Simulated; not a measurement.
## GaAs (honeycomb monolayer): band edges against the vacuum level

Aim: where the band edges of GaAs (honeycomb monolayer) lie below the vacuum, level by level.

Program: an electronic-structure code. Level of theory: density functionals and G0W0, plane waves, PAW, Coulomb interaction cut off across the vacuum. Results are calculated unless marked as measured.

Report form: the programs' logs are mostly left out.

**1. The starting structure**

The cell holds 2 atoms: 1 Ga and 1 As. Its edges and angles: a = 4.043 Å, b = 4.043 Å, c = 24.400 Å, α = 90.0°, β = 90.0°, γ = 120.0°. Vacuum lies along c.

Structure file:

```cif
data_structure
_symmetry_space_group_name_H-M 'P 1'
_symmetry_Int_Tables_number 1
_cell_length_a 4.0435
_cell_length_b 4.0435
_cell_length_c 24.4000
_cell_angle_alpha 90.000
_cell_angle_beta 90.000
_cell_angle_gamma 120.000
_cell_volume 345.48
loop_
_atom_site_label
_atom_site_type_symbol
_atom_site_fract_x
_atom_site_fract_y
_atom_site_fract_z
_atom_site_occupancy
Ga1 Ga 0.33333 0.66667 0.48807 1
As2 As 0.66667 0.33333 0.51193 1
```

The structure was relaxed with PBE. The runs that relaxed it are not among those shown. The Coulomb interaction is cut off across the vacuum.

**2. PBE, 6×6×1 mesh**

Levels along a band path, at the cheap level, show where the edges lie and whether the meshes to come will hold them.

This step: DFT, PBE, plane waves, PAW; PAW set soft_1.

The input, input.yaml:

```yaml
crystal:
  lattice:
    - [4.0434596899, 0.0, 0.0]
    - [-2.021729845, 3.5017388106, 0.0]
    - [0.0, 0.0, 24.4]
  atoms:
    - { symbol: Ga, position: [0.3333333333, 0.6666666667, 0.4880720305] }
    - { symbol: As, position: [0.6666666667, 0.3333333333, 0.5119279695] }
  periodic: [true, true, false]
kpoints:
  mp_grid: { grid: [6, 6, 1] }
  band_path:
    path:
      - [0, 0, 0]
      - [0.5, 0, 0]
      - [0.3333333333333, 0.3333333333333, 0]
      - [0, 0, 0]
    npoints: 10
hamiltonian:
  xc: pbe
  pseudopotentials: { kind: paw, paw: { folder: soft_1 } }
scf:
  occupations: { method: fermi_dirac, width: 0.02 }
  n_extra_bands: 4
output:
  eigenvalues: true
  write_density: true
  write_potential: true
  elf: true
  volumetric_format: npy
```

The run is started by

```console
> dft run input.yaml --threads 4 --pin off --max-ram 17510MiB --backend cpu --events-out ev --progress --plain --runs-dir out
```

It took 3.4 s on 4 threads of Arm Neoverse V1, shared host; peak memory 0.55 GiB; 13 s of CPU time.

This step gave:

```
filled bands                    : 14
gap                             : 1.123 eV
valence top at                  : K
conduction bottom at            : Γ
least direct gap                : 1.242 eV
cell height                     : 24.4 Å
thickness between outer atoms   : 0.5821 Å
ionisation potential (top face) : 5.556 eV
electron affinity (top face)    : 4.433 eV
```

The gap is indirect, with the least direct gap 0.12 eV higher.

The planar mean of the electrostatic potential energy by height above the sheet's middle:

| height above the sheet's middle (Å) | planar mean of the electrostatic potential energy (eV) |
| --- | --- |
| -7.0 | -0.377 |
| -6.5 | -0.377 |
| -6.0 | -0.377 |
| -5.5 | -0.377 |
| -5.0 | -0.378 |
| -4.5 | -0.378 |
| -4.0 | -0.379 |
| -3.5 | -0.384 |
| -3.0 | -0.401 |
| -2.5 | -0.467 |
| -2.0 | -0.710 |
| -1.5 | -1.59 |
| -1.0 | -4.30 |
| -0.5 | -5.47 |
| 0.0 | -7.00 |
| 0.5 | -7.58 |
| 1.0 | -4.93 |
| 1.5 | -1.02 |
| 2.0 | 0.0213 |
| 2.5 | 0.289 |
| 3.0 | 0.356 |
| 3.5 | 0.372 |
| 4.0 | 0.376 |
| 4.5 | 0.377 |
| 5.0 | 0.377 |
| 5.5 | 0.377 |
| 6.0 | 0.377 |
| 6.5 | 0.377 |
| 7.0 | 0.377 |

**3. HSE06, 3×3×1 mesh**

The screened hybrid is the usual rung above semilocal functionals: a quarter of exact exchange, cut off beyond a few ångström.

This step: DFT, HSE06, plane waves, PAW; PAW set soft_1.

input.yaml, the sections that differ from step 2:

```yaml
kpoints:
  mp_grid: { grid: [3, 3, 1] }
  band_path:
    path: [[0.0, 0.0, 0.0], [0.5, 0.0, 0.0], [0.3333333333, 0.3333333333, 0.0]]
    npoints: 1
hamiltonian:
  xc: hse06
  pseudopotentials: { kind: paw, paw: { folder: soft_1 } }
scf:
  occupations: { method: fixed }
  n_extra_bands: 4
  convergence: { dr2_threshold: 1.0e-10 }
# crystal, output: as in step 2
```

The job ended after 22 s (4 threads; peak memory 0.96 GiB).

This step gave:

| Property | Result |
| --- | --- |
| gap | 1.983 eV |
| valence top at | K |
| conduction bottom at | Γ |
| least direct gap | 2.207 eV |
| cell height | 24.4 Å |
| thickness between outer atoms | 0.5821 Å |
| ionisation potential (top face) | 5.966 eV |
| electron affinity (top face) | 3.983 eV |
| exact-exchange fraction | 0.25 |

The gap stands +0.86 eV against PBE.

**4. PBE0, 3×3×1 mesh**

PBE0 keeps its quarter of exact exchange at all distances, which suits crystals with ε∞ near 4 best.

This step: DFT, PBE0, plane waves, PAW; PAW set soft_1.

input.yaml, the sections that differ from step 3:

```yaml
hamiltonian:
  xc: pbe0
  pseudopotentials: { kind: paw, paw: { folder: soft_1 } }
scf:
  occupations: { method: fixed }
  n_extra_bands: 4
output:
  eigenvalues: true
# crystal, kpoints: as in step 3
```

The job ended after 21 s (4 threads; peak memory 0.97 GiB).

Numbers from this step:

```yaml
gap: 2.679 eV
valence_top_at: K
conduction_bottom_at: Γ
least_direct_gap: 2.915 eV
ionisation_potential_top_face: 6.322 eV
electron_affinity_top_face: 3.643 eV
```

The gap stands +1.56 eV against PBE.

**5. G0W0@PBE, 124 bands, 6×6×1 mesh**

Now the one-shot GW correction: screening in the RPA, then the self-energy of the levels asked for. This step takes PAW set soft_1 files.

This step: G0W0 on PBE, plane waves, PAW; PAW set soft_1.

The input, input.yaml:

```yaml
crystal:
  lattice:
    - [4.0434596899, 0.0, 0.0]
    - [-2.021729845, 3.5017388106, 0.0]
    - [0.0, 0.0, 24.4]
  atoms:
    - { symbol: Ga, position: [0.3333333333, 0.6666666667, 0.4880720305] }
    - { symbol: As, position: [0.6666666667, 0.3333333333, 0.5119279695] }
  periodic: [true, true, false]
kpoints:
  mp_grid: { grid: [6, 6, 1] }
hamiltonian:
  xc: pbe
  pseudopotentials: { kind: paw, paw: { folder: soft_1 } }
scf:
  occupations: { method: fixed }
gw:
  n_empty_bands: 110
  ecut_chi: 27.0
  qp_bands: [v2, c2]
  qp_kpoints: band_edges
  screening: { model: contour_deformation }
```

Elapsed: 21 s, on 4 threads; peak memory 1.1 GiB.

Numbers from this step:

| Quantity | Value |
| --- | --- |
| bands summed | 124 |
| plane waves in the screening matrix | 111 |
| G0W0 gap on the mesh | 2.133 eV |
| k of the valence top | 0, 0, 0 |
| k of the conduction bottom | 0, 0, 0 |
| starting gap on the mesh | 1.123 eV |
| least direct G0W0 gap on the computed points | 2.133 eV |

The gap on the mesh goes from 1.12 eV to 2.13 eV, a correction of +1.01 eV, though a band edge has moved to another state.

**6. G0W0@PBE, 325 bands, 6×6×1 mesh**

Bands and screening cutoff are moved together, since each hides the error of the other.

Changes to input.yaml since step 5:

```diff
@@ -17,4 +17,4 @@
 gw:
-  n_empty_bands: 110
-  ecut_chi: 27.0
+  n_empty_bands: 311
+  ecut_chi: 54.0
   qp_bands: [v2, c2]
```

Run time: 1.7 min. Hardware: 4 threads; peak memory 2.9 GiB.

This step gave:

* bands summed: 325
* plane waves in the screening matrix: 335
* G0W0 gap on the mesh: 2.167 eV
* k of the valence top: 0.3333, 0.3333, 0
* k of the conduction bottom: 0, 0, 0
* starting gap on the mesh: 1.123 eV
* least direct G0W0 gap on the computed points: 2.244 eV

Against the run with 6×6×1 mesh, 110 empty bands, screening to 27 eV, PAW set soft_1 files, the gap moves by +0.03 eV.

**7. G0W0@PBE, 683 bands, 6×6×1 mesh**

Changes to input.yaml since step 6:

```diff
@@ -16,5 +16,6 @@
   occupations: { method: fixed }
+  convergence: { dr2_threshold: 1.0e-10 }
 gw:
-  n_empty_bands: 311
-  ecut_chi: 54.0
+  n_empty_bands: 669
+  ecut_chi: 90.0
   qp_bands: [v2, c2]
```

Elapsed: 9.1 min, on 4 threads; peak memory 8 GiB; 35 min of CPU time.

This step gave:

```
bands summed                                 : 683
plane waves in the screening matrix          : 679
G0W0 gap on the mesh                         : 2.132 eV
k of the valence top                         : 0.3333, 0.3333, 0
k of the conduction bottom                   : 0, 0, 0
starting gap on the mesh                     : 1.123 eV
least direct G0W0 gap on the computed points : 2.258 eV
```

Against the run with 6×6×1 mesh, 311 empty bands, screening to 54 eV, PAW set soft_1 files, the gap moves by −0.04 eV.

**8. Edges on one scale**

Energies in eV below the vacuum level of the top face. Times are wall times on 4 threads of Arm Neoverse V1, shared host, good to a factor of about two.

| level | mesh | ionisation potential | electron affinity | difference | time |
| --- | --- | --- | --- | --- | --- |
| PBE | 6×6×1 | 5.56 | 4.43 | 1.12 | 3.4 s |
| HSE06 | 3×3×1 | 5.97 | 3.98 | 1.98 | 22 s |
| PBE0 | 3×3×1 | 6.32 | 3.64 | 2.68 | 21 s |
| G0W0@PBE, 124 bands | 6×6×1 | 5.72 | 3.58 | 2.13 | 21 s |
| G0W0@PBE, 325 bands | 6×6×1 | 5.96 | 3.79 | 2.17 | 1.7 min |
| G0W0@PBE, 683 bands | 6×6×1 | 6.12 | 3.99 | 2.13 | 9.1 min |

**9. What came out**

```json
{
 "PBE": "IP 5.56 eV, EA 4.43 eV",
 "HSE06": "IP 5.97 eV, EA 3.98 eV",
 "PBE0": "IP 6.32 eV, EA 3.64 eV",
 "G0W0@PBE, 683 bands (short of the band limit)": "IP 6.12 eV, EA 3.99 eV",
 "estimated G0W0 limit": "IP 6.26 eV, EA 4.16 eV",
 "known limits": "not at the basis limit; coarse mesh for a sheet; no spin-orbit coupling"
}
```

From 124 to 683 bands the ionisation potential grows by +0.40 eV while the gap changes by −0.001 eV. A line in one over the bands estimates limits of 6.26 eV and 4.16 eV; the pair below gives 6.11 eV for the first, so the estimate is still climbing and is likely low. Against PBE, G0W0 at that limit moves the valence edge by −0.70 eV and the conduction edge by +0.27 eV. The sheet has a dipole: the vacuum levels of its two faces differ (by 0.75 eV in one of the runs), so the bottom face's values shift. Absolute G0W0 levels, the valence edge above all, usually converge more slowly with bands than the gap, and all values hold for this one mesh. The mesh in the plane is coarse for a sheet; gap and any exciton binding can still move on denser ones. The many-body steps are scalar-relativistic: spin-orbit coupling is not in them.

[Paths, hosts, dates, memory and timing lines, banners, echoed tables and standing remarks are left out of the program output.]

[Logs are printed without paths, hosts, clocks, repeated set-up lines and the standing remarks that a program may print on its own settings, such as how far it seeks lower states.]

[Runs of the session that timed out or met a known fault of the program may be left out.]

[Cells called generated may have been cut or substituted from an entry of the Crystallography Open Database or the Materials Project.]

[Hosts, paths, dates, database ids (printed as entryN), source tags and the programs' standing remarks are cut or masked in the printed files.]
